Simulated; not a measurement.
**Cs on Al(100), ontop start, 2x2 cell: work function, bands and core levels**

Aim: how the adsorbate changes the work function, the valence spectrum and the core levels in Cs on Al(100), ontop start, 2x2 cell. Spin–orbit coupling is left out of the bands throughout.

Method: DFT, PBE, plane-wave PAW, default files, scalar-relativistic.

Most raw output is cut from this account.

### 1. The structure

The cell holds 5 atoms: 5 Al. Cell: a = 2.857 Å, b = 2.857 Å, c = 23.080 Å, α = 90.0°, β = 90.0°, γ = 90.0°. It derives from Al. Vacuum lies along c.

### 2. The clean face

The clean face is the reference for what the added atoms change.

input.yaml

```yaml
crystal:
  lattice:
    - [2.856711396, 0.0, 0.0]
    - [0.0, 2.856711396, 0.0]
    - [0.0, 0.0, 23.08]
  atoms:
    - { symbol: Al, position: [0.0, 0.0, 0.675043328] }
    - { symbol: Al, position: [0.5, 0.5, 0.587521664] }
    - { symbol: Al, position: [0.0, 0.0, 0.5] }
    - { symbol: Al, position: [0.5, 0.5, 0.412478336] }
    - { symbol: Al, position: [0.0, 0.0, 0.324956672] }
kpoints:
  mp_grid: { grid: [14, 14, 1] }
scf:
  occupations: { method: fermi_dirac, width: 0.05 }
  n_extra_bands: 12
hamiltonian:
  xc: pbe
  pseudopotentials: { kind: paw }
output:
  forces: true
  write_potential: true
  volumetric_format: []
  dos:
    projected: true
    de: 0.05
    e_range: [-30, 12]
    method: { smearing: { sigma: 0.1, scheme: gaussian } }
efield:
  axis: 3
  dipole_correction: true
relax:
  f_tol: 0.03
  max_steps: 50
  constraints: [{ sites: [2, 3, 4] }]
```

Started as:

```console
dft run input.yaml --threads 4 --pin off --max-ram 12288MiB --backend cpu --events-out ev --progress --plain --runs-dir out
```

The job ended after 5.2 s (4 threads of Intel Xeon 6975P-C (Granite Rapids), shared host; peak memory 0.53 GiB; 19 s of CPU time).

Relaxation path:

```tsv
step	energy less that of the first step (eV)	largest force component (eV/Å)
1	0.0000	0.0774
2	-0.0022	0.0218
```

Forces are held to the 8 operations that the run works with; a distortion that breaks them can't arise in this run.

The atoms that moved most (Å):

```tsv
atom	dx	dy	dz	length
Al1	0.000	0.000	0.063	0.063
Al2	0.000	0.000	0.029	0.029
```

Final coordinates:

```cif
data_structure
_symmetry_space_group_name_H-M 'P 1'
_symmetry_Int_Tables_number 1
_cell_length_a 2.8567
_cell_length_b 2.8567
_cell_length_c 23.0800
_cell_angle_alpha 90.000
_cell_angle_beta 90.000
_cell_angle_gamma 90.000
_cell_volume 188.35
loop_
_atom_site_label
_atom_site_type_symbol
_atom_site_fract_x
_atom_site_fract_y
_atom_site_fract_z
_atom_site_occupancy
Al1 Al 0.00000 0.00000 0.67779 1
Al2 Al 0.50000 0.50000 0.58876 1
Al3 Al 0.00000 0.00000 0.50000 1
Al4 Al 0.50000 0.50000 0.41248 1
Al5 Al 0.00000 0.00000 0.32496 1
```

This step gave:

```
free energy                                    : -2686.5655 eV
energy at zero smearing                        : -2686.5530 eV
smearing term TS                               : 0.02504 eV
Fermi energy                                   : 1.122 eV
symmetry operations                            : 8
zero of energy                                 : Fermi level
share of occupied states in no projected shell : 0.015 of the occupied states in the window
DOS at the Fermi level                         : 3.269 states/eV/cell
work function, upper face                      : 4.274 eV
work function, lower face                      : 4.288 eV
```

The DOS has structure finer than the step of the table below, so its rows give means over 0.5 eV, whole bins alone (the curve runs from -12.5 to 4.92 eV). Peaks (eV: height): total -1.77: 3.60, 0.03: 3.45, 2.42: 3.85, 3.23: 3.21, 3.83: 3.32, 4.22: 4.66, 4.83: 4.39; Al 3p -1.77: 2.47, 0.03: 2.52, 2.42: 2.37, 3.02: 2.08, 3.83: 2.12, 4.22: 2.83, 4.83: 2.52; Al 3s -6.08: 0.817, -3.17: 0.902, -1.77: 1.06, 0.82: 1.02, 2.42: 1.07, 3.23: 0.856, 4.22: 0.879.

DOS against E, zero at the Fermi level; means over each step; values in states/eV/cell:

```tsv
E (eV)	total	Al 3p	Al 3s
-11.5	0	0	0
-11.0	0.0287	0.00541	0.0233
-10.5	0.340	0.111	0.229
-10.0	0.417	0.203	0.213
-9.5	0.649	0.345	0.303
-9.0	0.735	0.436	0.297
-8.5	0.825	0.514	0.309
-8.0	0.919	0.573	0.344
-7.5	1.20	0.769	0.428
-7.0	0.997	0.656	0.338
-6.5	1.06	0.680	0.376
-6.0	1.66	1.07	0.576
-5.5	1.25	0.816	0.427
-5.0	1.69	1.08	0.589
-4.5	1.15	0.768	0.368
-4.0	1.84	1.14	0.679
-3.5	1.77	1.15	0.596
-3.0	1.81	1.20	0.589
-2.5	2.04	1.33	0.667
-2.0	2.20	1.56	0.591
-1.5	1.82	1.31	0.471
-1.0	2.30	1.60	0.632
-0.5	2.30	1.59	0.624
0.0	2.20	1.65	0.464
0.5	1.83	1.17	0.564
1.0	2.74	1.84	0.720
1.5	2.38	1.60	0.593
2.0	2.38	1.60	0.567
2.5	2.97	1.88	0.774
3.0	2.56	1.68	0.562
3.5	2.64	1.63	0.558
4.0	3.43	2.03	0.628
4.5	3.24	1.84	0.510
```

The planar mean, electrostatic potential oscillates, so the rows of the table below give means over windows of 2.02 Å about each position, cut where the curve ends. Its maxima inside the range that stand out by 2 % of the span (Å: eV): 8.5: -2.07, 10.5: -2.07, 12.5: -1.86, 14.6: -1.86. Its minima: 7.5: -5.87, 9.5: -6.07, 11.5: -6.08, 13.6: -6.05, 15.6: -5.87.

From the Fermi level. The planar mean, electrostatic potential by z; means over each step:

z (Å), planar mean, electrostatic potential (eV) and a bar from the least value:
```
     1.01       4.29 ##############################
     3.03       4.29 ##############################
     5.05       4.03 #############################
     7.07      -3.08 #####
     9.09      -4.63 
    11.11      -4.64 
    13.13      -4.53 
    15.15      -4.38 #
    17.17       2.00 ######################
    19.19       4.26 ##############################
    21.21       4.27 ##############################
```

The spectra weight each projected shell by its atomic cross section (Dirac–Hartree–Slater) and angular factor, for unpolarised light with the analyser at 90° from the beam. Broadening, on top of any smearing of the DOS itself: a Gaussian of 0.45 eV and a Lorentzian of 0.1 eV plus 0 times the binding energy (full widths), Fermi edge at 20 K. Each atom is damped by exp[−depth/(λ cos θ)], θ = 60° from the normal, λ from the universal curve. Curves are cut 10 eV under the photon energy, above any shell that the free atom's threshold puts out of reach, or at the lower edge of the window: 11.2 eV at 21.2 eV, 12.5 eV at 150 eV, 12.5 eV at 1486.7 eV, 12.5 eV at 2150 eV and 12.5 eV at 5950 eV. Dipole terms alone, which is rough above 3 keV; no background, satellites or final-state effects.

How the area divides among the shells (%):

```tsv
shell	21.2 eV	150 eV	1486.7 eV	2150 eV	5950 eV
Al 3s	64.3	46.1	84.3	88.7	95.7
Al 3p	35.7	53.9	15.7	11.3	4.3
```

Cross sections used, in Mb an electron:

```tsv
shell	21.2 eV	150 eV	1486.7 eV	2150 eV	5950 eV
Al 3s	0.15	0.028	3.5e-4	1.4e-4	1.0e-5
Al 3p	0.070	0.018	4.0e-5	1.2e-5	3.1e-7
```

At the Fermi level the DOS is 3.27 states/eV a cell, and on the broadened curves Al 3p holds 72 % of the total there.

### 3. Relaxing the atoms

System of this step: CsAl20. The cell holds 21 atoms: 1 Cs and 20 Al. Cell: a = 5.713 Å, b = 5.713 Å, c = 26.530 Å, α = 90.0°, β = 90.0°, γ = 90.0°. It derives from Al. How the cell was made: adsorbate; added: Cs; site: ontop; coverage 0.25 monolayer; cell: 2x2; on one face. Regions: ad, 1 atom (1 Cs); L1, 4 atoms (4 Al); L2, 4 atoms (4 Al); L3, 4 atoms (4 Al); rest, 8 atoms (8 Al). Vacuum lies along c.

The cut or typed positions aren't at rest, and spectra shift with geometry, so the relaxation comes first. 12 atoms are held to stand for the bulk. A dipole correction cancels the field between unlike faces.

input.yaml

```yaml
crystal:
  lattice:
    - [5.713422792, 0.0, 0.0]
    - [0.0, 5.713422792, 0.0]
    - [0.0, 0.0, 26.53]
  atoms:
    - { symbol: Cs, position: [0.001918848, 0.0, 0.717301168] }
    - { symbol: Al, position: [0.0, 0.0, 0.587259706] }
    - { symbol: Al, position: [0.5, 0.0, 0.587259706] }
    - { symbol: Al, position: [0.0, 0.5, 0.587259706] }
    - { symbol: Al, position: [0.5, 0.5, 0.587259706] }
    - { symbol: Al, position: [0.25, 0.25, 0.511119487] }
    - { symbol: Al, position: [0.75, 0.25, 0.511119487] }
    - { symbol: Al, position: [0.25, 0.75, 0.511119487] }
    - { symbol: Al, position: [0.75, 0.75, 0.511119487] }
    - { symbol: Al, position: [0.0, 0.0, 0.434979269] }
    - { symbol: Al, position: [0.5, 0.0, 0.434979269] }
    - { symbol: Al, position: [0.0, 0.5, 0.434979269] }
    - { symbol: Al, position: [0.5, 0.5, 0.434979269] }
    - { symbol: Al, position: [0.25, 0.25, 0.35883905] }
    - { symbol: Al, position: [0.75, 0.25, 0.35883905] }
    - { symbol: Al, position: [0.25, 0.75, 0.35883905] }
    - { symbol: Al, position: [0.75, 0.75, 0.35883905] }
    - { symbol: Al, position: [0.0, 0.0, 0.282698832] }
    - { symbol: Al, position: [0.5, 0.0, 0.282698832] }
    - { symbol: Al, position: [0.0, 0.5, 0.282698832] }
    - { symbol: Al, position: [0.5, 0.5, 0.282698832] }
kpoints:
  mp_grid: { grid: [6, 6, 1] }
scf:
  occupations: { method: fermi_dirac, width: 0.05 }
  n_extra_bands: 16
hamiltonian:
  xc: pbe
  pseudopotentials: { kind: paw }
output:
  forces: true
  write_potential: true
  volumetric_format: []
efield:
  axis: 3
  dipole_correction: true
relax:
  f_tol: 0.03
  max_steps: 45
  constraints: [{ sites: [9, 10, 11, 12, 13, 14, 15, 16, 17, 18, 19, 20] }]
```

Elapsed: 47 s, on 4 threads; peak memory 1.6 GiB.

Step by step:

```tsv
step	energy less that of the first step (eV)	largest force component (eV/Å)
1	0.0000	0.2610
2	-0.0577	0.0563
3	-0.0603	0.0202
```

Forces are held to the 2 operations that the run works with; a distortion that breaks them can't arise in this run.

The atoms that moved most (Å):

```tsv
atom	dx	dy	dz	length
Al5	0.000	0.000	0.145	0.145
Cs1	-0.010	0.000	-0.142	0.142
Al2	0.000	0.000	-0.114	0.114
Al4	0.000	0.000	0.108	0.108
Al3	0.000	0.000	0.108	0.108
Al6	0.017	0.017	0.007	0.025
Al8	0.017	-0.017	0.007	0.025
Al7	-0.017	0.017	0.006	0.025
```

This step gave:

- free energy: -16417.6419 eV
- energy at zero smearing: -16417.5827 eV
- smearing term TS: 0.1183 eV
- Fermi energy: 1.752 eV
- symmetry operations: 2
- work function, upper face: 1.861 eV
- work function, lower face: 4.357 eV

The relaxation ends 2.9 meV an atom lower, with a largest force component of 0.020 eV/Å on the free atoms. Between step 2 and this run (21 atoms) the value for the work function, upper face moves from 4.27 eV to 1.86 eV (-56 %).

### 4. Bands by layer

This is the main run. States are solved along the surface zone's path and weighed by where they lie along the normal, since photoemission sees the top layers. The cell holds 4 small cells, so the bands are unfolded.

input.yaml

```yaml
crystal:
  lattice:
    - [5.713422792, 0.0, 0.0]
    - [0.0, 5.713422792, 0.0]
    - [0.0, 0.0, 26.53]
  atoms:
    - { symbol: Cs, position: [8.39056e-05, 0.0, 0.7119521655] }
    - { symbol: Al, position: [4.37367e-05, 0.0, 0.5829750992] }
    - { symbol: Al, position: [0.5000662628, 0.0, 0.5913424452] }
    - { symbol: Al, position: [2.7981e-06, 0.5, 0.5913434194] }
    - { symbol: Al, position: [0.4999934057, 0.5, 0.5927303172] }
    - { symbol: Al, position: [0.2529973958, 0.2529810632, 0.5113761294] }
    - { symbol: Al, position: [0.7470292207, 0.2529904189, 0.5113634175] }
    - { symbol: Al, position: [0.2529973958, 0.7470189368, 0.5113761294] }
    - { symbol: Al, position: [0.7470292207, 0.7470095811, 0.5113634175] }
    - { symbol: Al, position: [0.0, 0.0, 0.434979269] }
    - { symbol: Al, position: [0.5, 0.0, 0.434979269] }
    - { symbol: Al, position: [0.0, 0.5, 0.434979269] }
    - { symbol: Al, position: [0.5, 0.5, 0.434979269] }
    - { symbol: Al, position: [0.25, 0.25, 0.35883905] }
    - { symbol: Al, position: [0.75, 0.25, 0.35883905] }
    - { symbol: Al, position: [0.25, 0.75, 0.35883905] }
    - { symbol: Al, position: [0.75, 0.75, 0.35883905] }
    - { symbol: Al, position: [0.0, 0.0, 0.282698832] }
    - { symbol: Al, position: [0.5, 0.0, 0.282698832] }
    - { symbol: Al, position: [0.0, 0.5, 0.282698832] }
    - { symbol: Al, position: [0.5, 0.5, 0.282698832] }
kpoints:
  mp_grid: { grid: [8, 8, 1] }
scf:
  occupations: { method: fermi_dirac, width: 0.05 }
  n_extra_bands: 25
hamiltonian:
  xc: pbe
  pseudopotentials: { kind: paw }
output:
  forces: true
  write_potential: true
  volumetric_format: []
  efg: { contact_densities: true }
  dos:
    projected:
      site_lists:
        adsorbate: [0]
        layer_1: [1, 2, 3, 4]
        layer_2: [5, 6, 7, 8]
        layer_3: [9, 10, 11, 12]
        other_layers: [13, 14, 15, 16, 17, 18, 19, 20]
    de: 0.05
    e_range: [-30, 12]
    method: { smearing: { sigma: 0.15, scheme: gaussian } }
  eigenstates:
    kpoints:
      - [0.0, 0.0, 0.0]
      - [-0.07142857, -0.07142857, 0.0]
      - [-0.14285714, -0.14285714, 0.0]
      - [-0.21428571, -0.21428571, 0.0]
      - [-0.28571429, -0.28571429, 0.0]
      - [-0.35714286, -0.35714286, 0.0]
      # [... 24 more points ...]
      - [0.0, -0.2, 0.0]
      - [0.0, -0.1, 0.0]
    e_range: [-8.0, 4.0]
    unfold:
      supercell_matrix: [[2, 0, 0], [0, 2, 0], [0, 0, 1]]
      layers:
        axis: 3
        edges: [0.131926, 0.34772, 0.437712, 0.556939, 0.652339, 0.862723]
efield:
  axis: 3
  dipole_correction: true
```

The job ended after 95 s (4 threads; peak memory 2.7 GiB; 6.1 min of CPU time).

Numbers from this step:

| Property | Result |
| --- | --- |
| free energy | -16417.7067 eV |
| energy at zero smearing | -16417.6600 eV |
| smearing term TS | 0.09350 eV |
| Fermi energy | 1.789 eV |
| share of occupied states in no projected shell | 0.0137 of the occupied states in the window |
| DOS at the Fermi level | 11.13 states/eV/cell |
| work function, upper face | 1.856 eV |
| work function, lower face | 4.324 eV |

A(k,E), total over k along the path and E. Zero: Fermi level.

Ten even steps from '_' (0.01 eV⁻¹) to '@' (4.95 eV⁻¹), each cell a mean:
```
==++##++....==--..%%==----------++::..++::==::--........--++@@====##==
----::==::++++::##==++==..::::::..==++..::::::::--::------::++==**..--
..::==++##==..++==::--::..______..--::::==..::..::::::::::..##%%==....
##++##++--..--++++++++..::::::::::==------::....::::::....------..**##
**++==--__==++--==++..::::::::::::--====..::__++......----::::****##**
..++--..++++++--..::::..........__..==..__..::__----::..--..__..##--..
==::****++--------____::::......::::::----....__::::--::______==##++==
@@@@++..--++::==..________..::..______....::::::....________==::..**@@
--++--++--::--__::..__________________==----..::________..==::__..%%--
##======..----____..::______________::::--__::::____..--++::__..++..##
==::==::**____--______::::......::::____::--::__====++--..____**__++==
++**--::________--________..::..________==--..__::::..______**__--::++
....__--__::______--__________________--__..__++________::**__::--**..
__::--______::______::::__________::::____::++..____::++++__..++++____
____..__--____..______..::::::::::..______..::__****++..__::++--..____
____::--__..__::__________________________::--==________--++::--______
______..__..____::______________________::____--....--**----==________
______::::__--____::..______________..::____----++++--..++--__________
________..::__::____..::..______..::..____::__::::--++**..____________
________....__....______::::::::::______....__::++==..________________
__________----__....__________________..::__--::______________________
______________::__..::______________::..__::__________________________
```
Columns: k along the path (Å⁻¹) from 0 to 3.75; rows upwards: E (eV) from -7.7 to 3.28.

A(k,E), top over k along the path and E. Zero: Fermi level.

Ten even steps from '_' (0.00 eV⁻¹) to '@' (1.10 eV⁻¹), each cell a mean:
```
::::**==----::::..--::--------------::--==++**++--==--++****++==----::
......----++++--::--::::::------::..--::::======++------::::::::::....
____....----==%%--::====::......::--------++==::::::::..::........____
____..__....::++##----::--========------%%##--......::::........______
__________..____==@@::----------====--@@==..__::....__........________
__________________::@@--::------..--@@--________________....__________
____________________..%%@@++==++@@%%..______________....______________
________________________::**##**::____________________________________
______________________________________________________________________
______________________________________________________________________
______________________________________________________________________
______________________________________________________________________
______________________________________________________________________
______________________________________________________________________
______________________________________________________________________
______________________________________________________________________
______________________________________________________________________
______________________________________________________________________
______________________________________________________________________
______________________________________________________________________
______________________________________________________________________
______________________________________________________________________
```
Columns: k along the path (Å⁻¹) from 0 to 3.75; rows upwards: E (eV) from -7.7 to 3.28.

A(k,E), middle over k along the path and E. Zero: Fermi level.

Values in eV⁻¹, 12 rows by 16 columns, each cell a mean:
```
0.45 0.47 0.28 0.40 0.70 0.29 0.09 0.29 0.26 0.20 0.17 0.11 0.19 0.52 0.54 0.48
0.37 0.80 0.38 0.50 0.57 0.11 0.04 0.16 0.27 0.23 0.15 0.26 0.20 0.43 0.80 0.32
0.76 0.44 0.52 0.54 0.37 0.15 0.15 0.16 0.34 0.16 0.24 0.25 0.28 0.28 0.75 0.78
0.72 0.70 0.67 0.58 0.09 0.06 0.06 0.06 0.30 0.24 0.19 0.30 0.23 0.09 0.65 0.74
1.06 0.67 0.64 0.37 0.11 0.02 0.02 0.02 0.19 0.37 0.30 0.05 0.07 0.35 0.21 1.11
0.83 0.59 0.42 0.16 0.12 0.18 0.09 0.15 0.17 0.35 0.22 0.34 0.43 0.17 0.35 0.83
0.77 0.38 0.15 0.10 0.14 0.04 0.13 0.07 0.09 0.36 0.25 0.18 0.08 0.36 0.42 0.82
0.23 0.22 0.14 0.07 0.11 0.21 0.13 0.19 0.17 0.18 0.38 0.38 0.45 0.36 0.75 0.17
0.05 0.33 0.13 0.18 0.04 0.04 0.11 0.06 0.02 0.19 0.47 0.18 0.33 0.75 0.49 0.02
0.01 0.25 0.20 0.08 0.20 0.04 0.02 0.03 0.18 0.08 0.35 0.72 0.77 0.60 0.04 0.01
0.01 0.08 0.31 0.19 0.05 0.21 0.23 0.22 0.08 0.17 0.25 0.79 0.51 0.04 0.01 0.01
0.00 0.01 0.28 0.24 0.19 0.03 0.02 0.02 0.17 0.18 0.37 0.04 0.02 0.01 0.01 0.00
```
Columns: k along the path (Å⁻¹) from 0 to 3.75; rows upwards: E (eV) from -7.7 to 3.28.

[end of part 1 of 2]

[Logs are printed without paths, hosts, clocks, repeated set-up lines and the standing remarks that a program may print on its own settings, such as how far it seeks lower states.]

[Hosts, paths, dates, database ids (printed as entryN), source tags and the programs' standing remarks are cut or masked in the printed files.]

[Maps of the electrostatic potential energy from the program leave out the sawtooth potential of an applied field or a dipole correction, so their vacuum need not be flat; work functions include it.]
